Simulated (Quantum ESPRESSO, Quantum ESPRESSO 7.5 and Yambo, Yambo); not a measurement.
# A GW chain in Yambo: WO2 (2H monolayer)

How does a plane-wave GW calculation on WO2 (2H monolayer) run from the first input to the gap?

Calculated with Quantum ESPRESSO 7.5 and Yambo 5.3.0; PBE and many-body steps on it, plane waves.

## Step 1: The structure

The cell holds 3 atoms: 1 W and 2 O. Cell: a = 2.834 Å, b = 2.834 Å, c = 15.000 Å, α = 90.0°, β = 90.0°, γ = 120.0°. Vacuum lies along c.

The structure was relaxed with PBE. The runs that relaxed it are not among those shown.

## Step 2: Ground state

This step: Quantum ESPRESSO 7.5; DFT, PBE with spin-orbit coupling, plane waves, norm-conserving pseudopotentials.

The ground-state density comes first.

The input, pw.in:

```
&control
  calculation = 'scf'
  prefix = 'x'
  outdir = 'o'
  pseudo_dir = 'pseudo'
/
&system
  ibrav = 0
  nat = 3
  ntyp = 2
  ecutwfc = 72.0
  nbnd = 36
  force_symmorphic = .true.
  noncolin = .true.
  lspinorb = .true.
/
&electrons
  conv_thr = 1e-10
  electron_maxstep = 80
  mixing_beta = 0.5
/
ATOMIC_SPECIES
  W 183.84 W.upf
  O 15.999 O.upf
CELL_PARAMETERS angstrom
  2.8338683982 -0.0000000000 0.0000000000
  -1.4169341991 2.4542020238 0.0000000000
  0.0000000000 0.0000000000 15.0000000000
ATOMIC_POSITIONS crystal
  W 0.3333333333 0.6666666667 0.5000000000
  O 0.6666666667 0.3333333333 0.5822991470
  O 0.6666666667 0.3333333333 0.4177008530
K_POINTS automatic
  12 12 1 0 0 0
```

Launch:

```bash
$ OMP_NUM_THREADS=1 mpirun -n 4 pw.x -nk 4 -in pw.in > pw.out
```

What it wrote:

```text
Program PWSCF v.7.5 starts

     This program is part of the open-source Quantum ESPRESSO suite
     for quantum simulation of materials; please cite
         "P. Giannozzi et al., J. Phys.:Condens. Matter 21 395502 (2009);
         "P. Giannozzi et al., J. Phys.:Condens. Matter 29 465901 (2017);
         "P. Giannozzi et al., J. Chem. Phys. 152 154105 (2020);
     in publications or presentations arising from this work. More details at
     Message from routine setup:
     using ibrav=0 with symmetry is DISCOURAGED, use correct ibrav instead

     G-vector sticks info

     bravais-lattice index     =            0
     lattice parameter (alat)  =       5.3552  a.u.
     unit-cell volume          =     704.0084 (a.u.)^3
     number of atoms/cell      =            3
     number of atomic types    =            2
     number of electrons       =        26.00
     number of Kohn-Sham states=           36
     kinetic-energy cutoff     =      72.0000  Ry
     charge density cutoff     =     288.0000  Ry
     scf convergence threshold =      1.0E-10
     mixing beta               =       0.5000
     number of iterations used =            8  plain     mixing
     Exchange-correlation= PBE
                           (   1   4   3   4   0   0   0)
     Non magnetic calculation with spin-orbit

     celldm(1)=   5.355235  celldm(2)=   0.000000  celldm(3)=   0.000000
     celldm(4)=   0.000000  celldm(5)=   0.000000  celldm(6)=   0.000000

     crystal axes: (cart. coord. in units of alat)
               a(1) = (   1.000000  -0.000000   0.000000 )
               a(2) = (  -0.500000   0.866025   0.000000 )
               a(3) = (   0.000000   0.000000   5.293118 )

     reciprocal axes: (cart. coord. in units 2 pi/alat)
               b(1) = (  1.000000  0.577350 -0.000000 )
               b(2) = (  0.000000  1.154701 -0.000000 )
               b(3) = ( -0.000000 -0.000000  0.188925 )
     Pseudo is Norm-conserving + core correction, Zval = 14.0
     Generated using ONCVPSP code by D. R. Hamann
     Using radial grid of 1396 points, 14 beta functions with:
     Pseudo is Norm-conserving + core correction, Zval =  6.0
     Generated using ONCVPSP code by D. R. Hamann
     Using radial grid of  936 points,  8 beta functions with:
     W                14.00   183.84000     W ( 1.00)
     O                 6.00    15.99900     O ( 1.00)

     12 Sym. Ops. (no inversion) found

   Cartesian axes

     site n.     atom                  positions (alat units)
         1        W      tau(   1) = (  -0.0000000   0.5773503   2.6465590  )
         2        O      tau(   2) = (   0.5000000   0.2886751   3.0821781  )
         3        O      tau(   3) = (   0.5000000   0.2886751   2.2109399  )

     number of k points=    19
                       cart. coord. in units 2pi/alat
        k(    1) = (   0.0000000   0.0000000   0.0000000), wk =   0.0069444
        k(    2) = (   0.0000000   0.0962250   0.0000000), wk =   0.0416667
        k(    3) = (   0.0000000   0.1924501   0.0000000), wk =   0.0416667
        k(    4) = (   0.0000000   0.2886751   0.0000000), wk =   0.0416667
        k(    5) = (   0.0000000   0.3849002   0.0000000), wk =   0.0416667
        k(    6) = (   0.0000000   0.4811252   0.0000000), wk =   0.0416667
        k(    7) = (   0.0000000  -0.5773503   0.0000000), wk =   0.0208333
        k(    8) = (   0.0833333   0.1443376   0.0000000), wk =   0.0416667
        k(    9) = (   0.0833333   0.2405626   0.0000000), wk =   0.0833333
        k(   10) = (   0.0833333   0.3367877   0.0000000), wk =   0.0833333
     [... 7 further rows ...]
        k(   18) = (   0.2500000   0.5292377   0.0000000), wk =   0.0833333
        k(   19) = (   0.3333333   0.5773503   0.0000000), wk =   0.0138889

     Dense  grid:    58047 G-vectors     FFT dimensions: (  30,  30, 160)

     Initial potential from superposition of free atoms

     starting charge      25.9995, renormalised to      26.0000
     Starting wfcs are   36 randomized atomic wfcs

     per-process dynamical memory:   119.3 Mb

     Self-consistent Calculation

     iteration #  1     ecut=    72.00 Ry     beta= 0.50

     total energy              =    -217.87255012 Ry
     estimated scf accuracy    <       0.85090111 Ry

     iteration #  2     ecut=    72.00 Ry     beta= 0.50

     total energy              =    -218.00714614 Ry
     estimated scf accuracy    <       1.31919802 Ry

     iteration #  3     ecut=    72.00 Ry     beta= 0.50

     total energy              =    -218.24247791 Ry
     estimated scf accuracy    <       0.01629071 Ry

     iteration #  4     ecut=    72.00 Ry     beta= 0.50

     total energy              =    -218.24624053 Ry
     estimated scf accuracy    <       0.00338755 Ry

     iteration #  5     ecut=    72.00 Ry     beta= 0.50

     total energy              =    -218.24682943 Ry
     estimated scf accuracy    <       0.00037967 Ry

     iteration #  6     ecut=    72.00 Ry     beta= 0.50

     total energy              =    -218.24692380 Ry
     estimated scf accuracy    <       0.00002297 Ry

     iteration #  7     ecut=    72.00 Ry     beta= 0.50

     total energy              =    -218.24692712 Ry
     estimated scf accuracy    <       0.00000202 Ry

     iteration #  8     ecut=    72.00 Ry     beta= 0.50

     total energy              =    -218.24692764 Ry
     estimated scf accuracy    <       0.00000008 Ry

     iteration #  9     ecut=    72.00 Ry     beta= 0.50

     total energy              =    -218.24692766 Ry
     estimated scf accuracy    <          3.6E-09 Ry

     iteration # 10     ecut=    72.00 Ry     beta= 0.50

     total energy              =    -218.24692766 Ry
     estimated scf accuracy    <          1.5E-09 Ry

     iteration # 11     ecut=    72.00 Ry     beta= 0.50

     End of self-consistent calculation

          k = 0.0000 0.0000 0.0000 (  7283 PWs)   bands (ev):

   -75.2900 -75.2900 -46.5284 -46.5284 -36.9175 -36.9175 -36.4288 -36.4288
   -20.9621 -20.9621 -18.9536 -18.9536  -8.1537  -8.1537  -5.9949  -5.9949
    -5.8108  -5.8108  -4.5046  -4.5046  -4.4147  -4.4147  -3.4811  -3.4811
     0.0422   0.0422   1.7326   1.7326   2.1598   2.1598   2.7179   2.7179
     3.0765   3.0765   3.2347   3.2347

          k = 0.0000 0.0962 0.0000 (  7265 PWs)   bands (ev):

   -75.2845 -75.2845 -46.5428 -46.5428 -36.9249 -36.9249 -36.4880 -36.4880
   -20.8537 -20.8537 -18.9842 -18.9842  -7.9841  -7.9841  -6.1842  -6.1842
    -5.7423  -5.7423  -4.7350  -4.7350  -4.5813  -4.5813  -3.3221  -3.3221
    -0.1909  -0.1909   1.8046   1.8046   2.2324   2.2324   2.8185   2.8185
     3.2906   3.2906   3.4331   3.4331

          k = 0.0000 0.1925 0.0000 (  7273 PWs)   bands (ev):

   -75.2692 -75.2692 -46.5826 -46.5826 -36.9618 -36.9618 -36.6271 -36.6271
   -20.5653 -20.5653 -19.0688 -19.0688  -7.6062  -7.6062  -6.6374  -6.6374
    -5.3901  -5.3901  -5.2000  -5.2000  -4.9237  -4.9237  -3.1764  -3.1764
    -0.8281  -0.8281   1.9931   1.9931   2.4376   2.4376   2.8752   2.8752
     3.7248   3.7248   4.5195   4.5195

          k = 0.0000 0.2887 0.0000 (  7239 PWs)   bands (ev):

     [... further k-points ...]

     highest occupied, lowest unoccupied level (ev):     0.0422    1.3927

!    total energy              =    -218.24692766 Ry
     estimated scf accuracy    <          7.9E-11 Ry

     The total energy is the sum of the following terms:
     one-electron contribution =   -1012.40407395 Ry
     hartree contribution      =     507.04576416 Ry
     xc contribution           =     -49.87708228 Ry
     ewald contribution        =     336.98846441 Ry

     convergence has been achieved in  11 iterations

     XML data file, charge density, pseudopotentials, collected wavefunctions

=------------------------------------------------------------------------------=
   JOB DONE.
=------------------------------------------------------------------------------=
```

Run time: 57 s. Hardware: 4 MPI ranks of Arm Neoverse V1, shared host; peak memory 0.79 GiB.

This step gave:

```yaml
total_energy: -2969.4007 eV
gap: 1.350 eV
k_of_the_valence_top: 0, 0, 0
k_of_the_conduction_bottom: 0.3333, 0.3333, 0
least_direct_gap: 1.690 eV
```

The gap is indirect, with the least direct gap 0.34 eV higher.

## Step 3: Bands along the symmetry lines

Levels along a band path, at the cheap level, show where the edges lie and whether the meshes to come will hold them.

The input, pw.in:

```
&control
  calculation = 'bands'
  prefix = 'x'
  outdir = 'o'
  pseudo_dir = 'pseudo'
/
&system
  ibrav = 0
  nat = 3
  ntyp = 2
  ecutwfc = 72.0
  nbnd = 38
  force_symmorphic = .true.
  noncolin = .true.
  lspinorb = .true.
/
&electrons
  conv_thr = 1e-9
  electron_maxstep = 80
  diago_full_acc = .true.
  diago_thr_init = 5e-6
/
ATOMIC_SPECIES
  W 183.84 W.upf
  O 15.999 O.upf
CELL_PARAMETERS angstrom
  2.8338683982 -0.0000000000 0.0000000000
  -1.4169341991 2.4542020238 0.0000000000
  0.0000000000 0.0000000000 15.0000000000
ATOMIC_POSITIONS crystal
  W 0.3333333333 0.6666666667 0.5000000000
  O 0.6666666667 0.3333333333 0.5822991470
  O 0.6666666667 0.3333333333 0.4177008530
K_POINTS crystal
  25
  0.00000000 0.00000000 0.00000000 1
  0.06250000 0.00000000 0.00000000 1
  0.12500000 0.00000000 0.00000000 1
  0.18750000 0.00000000 0.00000000 1
  0.25000000 0.00000000 0.00000000 1
  0.31250000 0.00000000 0.00000000 1
  0.37500000 0.00000000 0.00000000 1
  0.43750000 0.00000000 0.00000000 1
  0.50000000 0.00000000 0.00000000 1
  0.47916667 0.04166667 0.00000000 1
  0.45833333 0.08333333 0.00000000 1
  0.43750000 0.12500000 0.00000000 1
  0.41666666 0.16666666 0.00000000 1
  0.39583333 0.20833333 0.00000000 1
  0.37500000 0.25000000 0.00000000 1
  0.35416666 0.29166666 0.00000000 1
  0.33333333 0.33333333 0.00000000 1
  0.29166666 0.29166666 0.00000000 1
  0.25000000 0.25000000 0.00000000 1
  0.20833333 0.20833333 0.00000000 1
  0.16666666 0.16666666 0.00000000 1
  0.12500000 0.12500000 0.00000000 1
  0.08333333 0.08333333 0.00000000 1
  0.04166667 0.04166667 0.00000000 1
  0.00000000 0.00000000 0.00000000 1
```

What it wrote:

```text
[banner, memory and clock lines left out]
Program PWSCF v.7.5 starts

     Atomic positions and unit cell read from directory:
     o/x.save/

     Message from routine setup:
     using ibrav=0 with symmetry is DISCOURAGED, use correct ibrav instead

     G-vector sticks info

     bravais-lattice index     =            0
     lattice parameter (alat)  =       5.3552  a.u.
     unit-cell volume          =     704.0084 (a.u.)^3
     number of atoms/cell      =            3
     number of atomic types    =            2
     number of electrons       =        26.00
     number of Kohn-Sham states=           38
     kinetic-energy cutoff     =      72.0000  Ry
     charge density cutoff     =     288.0000  Ry
     Exchange-correlation= PBE
                           (   1   4   3   4   0   0   0)
     Non magnetic calculation with spin-orbit

     celldm(1)=   5.355235  celldm(2)=   0.000000  celldm(3)=   0.000000
     celldm(4)=   0.000000  celldm(5)=   0.000000  celldm(6)=   0.000000

     crystal axes: (cart. coord. in units of alat)
               a(1) = (   1.000000  -0.000000   0.000000 )
               a(2) = (  -0.500000   0.866025   0.000000 )
               a(3) = (   0.000000   0.000000   5.293118 )

     reciprocal axes: (cart. coord. in units 2 pi/alat)
               b(1) = (  1.000000  0.577350 -0.000000 )
               b(2) = (  0.000000  1.154701 -0.000000 )
               b(3) = ( -0.000000 -0.000000  0.188925 )
     Pseudo is Norm-conserving + core correction, Zval = 14.0
     Generated using ONCVPSP code by D. R. Hamann
     Using radial grid of 1396 points, 14 beta functions with:
     Pseudo is Norm-conserving + core correction, Zval =  6.0
     Generated using ONCVPSP code by D. R. Hamann
     Using radial grid of  936 points,  8 beta functions with:
     W                14.00   183.84000     W ( 1.00)
     O                 6.00    15.99900     O ( 1.00)

     12 Sym. Ops. (no inversion) found

   Cartesian axes

     site n.     atom                  positions (alat units)
         1        W      tau(   1) = (  -0.0000000   0.5773503   2.6465590  )
         2        O      tau(   2) = (   0.5000000   0.2886751   3.0821781  )
         3        O      tau(   3) = (   0.5000000   0.2886751   2.2109399  )

     number of k points=    25
                       cart. coord. in units 2pi/alat
        k(    1) = (   0.0000000   0.0000000   0.0000000), wk =   0.0400000
        k(    2) = (   0.0625000   0.0360844   0.0000000), wk =   0.0400000
        k(    3) = (   0.1250000   0.0721688   0.0000000), wk =   0.0400000
[...]
[... 13 further rows ...]
        k(   24) = (   0.0416667   0.0721688   0.0000000), wk =   0.0400000
        k(   25) = (   0.0000000   0.0000000   0.0000000), wk =   0.0400000

     Dense  grid:    58047 G-vectors     FFT dimensions: (  30,  30, 160)

     The potential is recalculated from file :
     o/x.save/charge-density

     Starting wfcs are   36 randomized atomic wfcs +    2 random wfcs

     Band Structure Calculation

     End of band structure calculation

          k = 0.0000 0.0000 0.0000 (  7283 PWs)   bands (ev):

   -75.2902 -75.2902 -46.5285 -46.5285 -36.9176 -36.9176 -36.4289 -36.4289
   -20.9621 -20.9621 -18.9536 -18.9536  -8.1538  -8.1538  -5.9949  -5.9949
    -5.8108  -5.8108  -4.5046  -4.5046  -4.4147  -4.4147  -3.4811  -3.4811
[...]
3.0764   3.0764   3.2347   3.2347   5.8274   6.0714

          k = 0.0625 0.0361 0.0000 (  7267 PWs)   bands (ev):

[...]
3.2228   3.2228   3.2948   3.2948   5.9328   6.1867

          k = 0.1250 0.0722 0.0000 (  7267 PWs)   bands (ev):

[...]
3.4747   3.4747   3.8955   3.8955   6.2456   6.2457

[...]
k = 0.0417 0.0722 0.0000 (  7275 PWs)   bands (ev):

[...]
3.2206   3.2843   3.3470   3.3491   5.9677   6.2232

          k = 0.0000 0.0000 0.0000 (  7283 PWs)   bands (ev):

[...]
-5.8108  -5.8108  -4.5046  -4.5046  -4.4147  -4.4147  -3.4811  -3.4811
     0.0422   0.0422   1.7326   1.7326   2.1598   2.1598   2.7179   2.7179
     3.0764   3.0764   3.2347   3.2347   5.8274   6.0715

     XML data file, pseudopotentials, collected wavefunctions
```

It took 29 s on 4 MPI ranks; peak memory 0.51 GiB; 1.9 min of CPU time.

Numbers from this step:

| Item | Value |
| --- | --- |
| gap | 1.350 eV |
| k of the valence top | 0, 0, 0 |
| k of the conduction bottom | 0.3333, 0.3333, 0 |
| least direct gap | 1.690 eV |

The gap is 1.350 eV, as in the run before at this level.

Electronic bands along the path, in eV, zero at the top of the highest filled band:

```
  point  band 23  band 24  band 25  band 26  band 27  band 28  band 29  band 30
      Γ    -3.52    -3.52     0.00     0.00     1.69     1.69     2.12     2.12
halfway    -3.26    -3.26    -1.57    -1.57     2.25     2.25     2.67     2.67
      M    -3.51    -3.51    -1.44    -1.44     2.95     2.95     3.74     3.74
halfway    -3.58    -3.58    -1.84    -1.56     2.16     2.28     3.76     4.09
      K    -3.91    -3.86    -1.78    -1.38     1.35     1.37     4.13     4.31
halfway    -3.17    -3.16    -1.96    -1.83     2.22     2.56     2.74     2.85
      Γ    -3.52    -3.52     0.00     0.00     1.69     1.69     2.12     2.12
```

## Step 4: Empty states on the mesh, 9×9×1 mesh, 190 bands

The sums over transitions need many empty states on a uniform mesh; this step solves for them.

The input, pw.in:

```
&control
  calculation = 'nscf'
  prefix = 'x'
  outdir = 'o'
  pseudo_dir = 'pseudo'
/
&system
  ibrav = 0
  nat = 3
  ntyp = 2
  ecutwfc = 72.0
  nbnd = 190
  force_symmorphic = .true.
  noncolin = .true.
  lspinorb = .true.
/
&electrons
  conv_thr = 1e-9
  electron_maxstep = 80
  diago_full_acc = .true.
  diago_thr_init = 5e-6
/
ATOMIC_SPECIES
  W 183.84 W.upf
  O 15.999 O.upf
CELL_PARAMETERS angstrom
  2.8338683982 -0.0000000000 0.0000000000
  -1.4169341991 2.4542020238 0.0000000000
  0.0000000000 0.0000000000 15.0000000000
ATOMIC_POSITIONS crystal
  W 0.3333333333 0.6666666667 0.5000000000
  O 0.6666666667 0.3333333333 0.5822991470
  O 0.6666666667 0.3333333333 0.4177008530
K_POINTS automatic
  9 9 1 0 0 0
```

What it wrote:

```text
[banner, memory and clock lines left out]
Program PWSCF v.7.5 starts

     Atomic positions and unit cell read from directory:
     o/x.save/

     Message from routine setup:
     using ibrav=0 with symmetry is DISCOURAGED, use correct ibrav instead

     G-vector sticks info

     bravais-lattice index     =            0
     lattice parameter (alat)  =       5.3552  a.u.
     unit-cell volume          =     704.0084 (a.u.)^3
     number of atoms/cell      =            3
     number of atomic types    =            2
     number of electrons       =        26.00
     number of Kohn-Sham states=          190
     kinetic-energy cutoff     =      72.0000  Ry
     charge density cutoff     =     288.0000  Ry
     Exchange-correlation= PBE
                           (   1   4   3   4   0   0   0)
     Non magnetic calculation with spin-orbit

     celldm(1)=   5.355235  celldm(2)=   0.000000  celldm(3)=   0.000000
     celldm(4)=   0.000000  celldm(5)=   0.000000  celldm(6)=   0.000000

     crystal axes: (cart. coord. in units of alat)
               a(1) = (   1.000000  -0.000000   0.000000 )
               a(2) = (  -0.500000   0.866025   0.000000 )
               a(3) = (   0.000000   0.000000   5.293118 )

     reciprocal axes: (cart. coord. in units 2 pi/alat)
               b(1) = (  1.000000  0.577350 -0.000000 )
               b(2) = (  0.000000  1.154701 -0.000000 )
               b(3) = ( -0.000000 -0.000000  0.188925 )
     Pseudo is Norm-conserving + core correction, Zval = 14.0
     Generated using ONCVPSP code by D. R. Hamann
     Using radial grid of 1396 points, 14 beta functions with:
     Pseudo is Norm-conserving + core correction, Zval =  6.0
     Generated using ONCVPSP code by D. R. Hamann
     Using radial grid of  936 points,  8 beta functions with:
     W                14.00   183.84000     W ( 1.00)
     O                 6.00    15.99900     O ( 1.00)

     12 Sym. Ops. (no inversion) found

   Cartesian axes

     site n.     atom                  positions (alat units)
         1        W      tau(   1) = (  -0.0000000   0.5773503   2.6465590  )
         2        O      tau(   2) = (   0.5000000   0.2886751   3.0821781  )
         3        O      tau(   3) = (   0.5000000   0.2886751   2.2109399  )

     number of k points=    12
                       cart. coord. in units 2pi/alat
        k(    1) = (   0.0000000   0.0000000   0.0000000), wk =   0.0123457
        k(    2) = (   0.0000000   0.1283001   0.0000000), wk =   0.0740741
        k(    3) = (   0.0000000   0.2566001   0.0000000), wk =   0.0740741
[...]
k(   11) = (   0.2222222   0.5132002   0.0000000), wk =   0.1481481
        k(   12) = (   0.3333333   0.5773503   0.0000000), wk =   0.0246914

     Dense  grid:    58047 G-vectors     FFT dimensions: (  30,  30, 160)

     The potential is recalculated from file :
     o/x.save/charge-density

     Starting wfcs are   36 randomized atomic wfcs +  154 random wfcs

     Band Structure Calculation

     End of band structure calculation

          k = 0.0000 0.0000 0.0000 (  7283 PWs)   bands (ev):

   -75.2902 -75.2902 -46.5285 -46.5285 -36.9176 -36.9176 -36.4289 -36.4289
   -20.9621 -20.9621 -18.9536 -18.9536  -8.1538  -8.1538  -5.9949  -5.9949
    -5.8108  -5.8108  -4.5046  -4.5046  -4.4147  -4.4147  -3.4811  -3.4811
[...]
[... 12 further rows ...]
[...]
45.4688  45.4688  45.4997  45.4997  46.3976  46.3977

          k = 0.0000 0.1283 0.0000 (  7269 PWs)   bands (ev):

[...]
[... 12 further rows ...]
[...]
45.2891  45.2891  46.3527  46.3527  46.6370  46.6376

          k = 0.0000 0.2566 0.0000 (  7249 PWs)   bands (ev):

[...]
23.8742  23.8742  24.2727  24.2727  24.7522  24.7522  25.9298  25.9298
     [... 12 further rows ...]
    44.8440  44.8440  45.1507  45.1507  46.0292  46.0292  46.5533  46.5533
    46.8762  46.8762  47.0090  47.0090  47.2616  47.2616

          k = 0.0000 0.3849 0.0000 (  7248 PWs)   bands (ev):

     [... further k-points ...]

     highest occupied, lowest unoccupied level (ev):     0.0422    1.3926

     XML data file, pseudopotentials, collected wavefunctions
```

Wall time 2 min (4 MPI ranks); peak memory 1.2 GiB.

Numbers from this step:

| Item | Value |
| --- | --- |
| gap | 1.350 eV |
| k of the valence top | 0, 0, 0 |
| k of the conduction bottom | 0.3333, 0.3333, 0 |
| least direct gap | 1.690 eV |
| k points computed | 12 |
| lowest point of the top converged band, above the valence top | 46.36 eV |

On this mesh the gap is 1.350 eV.

[end of part 1 of 2]

[Paths, hosts, dates, memory and timing lines, banners, echoed tables and standing remarks are left out of the program output.]

[Logs are printed without paths, hosts, clocks, repeated set-up lines and the standing remarks that a program may print on its own settings, such as how far it seeks lower states.]

[Runs of the session that timed out or met a known fault of the program may be left out.]

[Hosts, paths, dates, database ids (printed as entryN), source tags and the programs' standing remarks are cut or masked in the printed files.]
